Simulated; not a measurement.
Entries from a set of simulations; values are calculated unless marked as measured.

```
! title: Rh wire along [100], 16 atoms a period: bands along the axis
! method: DFT PBE, plane waves, PAW; relaxation of a wire's period; PAW set soft_1 (and 1 further level or step)
! program: unnamed code
! settings of one run: cutoff 420 eV, 1×1×21 k-mesh, Fermi-Dirac occupations, smearing width 0.05 eV, PAW set soft 1
! cost: 2 runs, 3.3 min in all on 4 threads of Intel Xeon Platinum 8375C at 2.90GHz (Ice Lake), shared host (the runs of this entry)
! notes: Values taken over the cell’s volume include its vacuum.
! cell length, PBE: 3.598 Å
! ballistic conductance by band crossings, a lower bound, PBE: 7 G₀
CELL_PARAMETERS angstrom
12.54500 0.00000 0.00000
0.00000 12.54500 0.00000
0.00000 0.00000 3.59836
ATOMIC_POSITIONS crystal
Rh 0.27404 0.27404 0.00000
Rh 0.27115 0.57560 0.00000
Rh 0.42165 0.42165 0.00000
Rh 0.42440 0.72885 0.00000
Rh 0.57560 0.27115 0.00000
Rh 0.57835 0.57835 0.00000
Rh 0.72885 0.42440 0.00000
Rh 0.72596 0.72596 0.00000
Rh 0.27115 0.42440 0.50000
Rh 0.27404 0.72596 0.50000
Rh 0.42440 0.27115 0.50000
Rh 0.42165 0.57835 0.50000
Rh 0.57835 0.42165 0.50000
Rh 0.57560 0.72885 0.50000
Rh 0.72596 0.27404 0.50000
Rh 0.72885 0.57560 0.50000
```

[Logs are printed without paths, hosts, clocks, repeated set-up lines and the standing remarks that a program may print on its own settings, such as how far it seeks lower states.]

[Hosts, paths, dates, database ids (printed as entryN), source tags and the programs' standing remarks are cut or masked in the printed files.]
